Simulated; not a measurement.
Rows from a G0W0 calculation on WSSe/WSSe (bilayer of trigonal-prismatic sheets) (G0W0 on PBE, plane waves, PAW; PAW set soft_1; 6×6×1 mesh, 224 empty bands, screening to 41 eV, PAW set soft_1 files), in eV. Spin-orbit coupling is left out.

| row | k | band | start | Σx | Σc at the solution | Vxc |
| --- | --- | --- | --- | --- | --- | --- |
| A | (0.167, 0.167, 0.000) | v1 | -5.702 | -19.331 | 1.687 | -17.803 |
| B | (0.167, 0.167, 0.000) | c2 | -3.074 | -13.555 | -3.306 | -17.611 |
| C | Γ | v2 | -5.494 | -18.225 | 1.273 | -17.063 |
| D | (0.167, 0.167, 0.000) | c1 | -3.372 | -13.106 | -3.179 | -16.964 |
| E | Γ | c1 | -2.157 | -13.858 | -3.595 | -18.335 |
| F | Γ | v1 | -4.398 | -19.153 | 1.088 | -18.335 |

Q: Give the quasiparticle energies and the shift of each level.

The quasiparticle equation reads E = start + Σx + Σc(E) − Vxc.

| row | E (eV) | shift (eV) |
| --- | --- | --- |
| A | -5.543 | +0.160 |
| B | -2.324 | +0.750 |
| C | -5.383 | +0.111 |
| D | -2.693 | +0.679 |
| E | -1.275 | +0.882 |
| F | -4.128 | +0.270 |

The gap over the computed points goes from 1.03 eV to 1.44 eV.

Limits: not at the basis limit; coarse mesh for a sheet; no spin-orbit coupling.

Measured cost: 1.9 min on 4 threads of Arm Neoverse V1, shared host (G0W0, PBE, WSeS, 6 atoms, k-mesh 6×6×1, cutoff 420 eV, 224 empty bands, screening cutoff 41 eV, contour deformation).

[Runs of the session that timed out or met a known fault of the program may be left out.]

[Cells called generated may have been cut or substituted from an entry of the Crystallography Open Database or the Materials Project.]

[Hosts, paths, dates, database ids (printed as entryN), source tags and the programs' standing remarks are cut or masked in the printed files.]
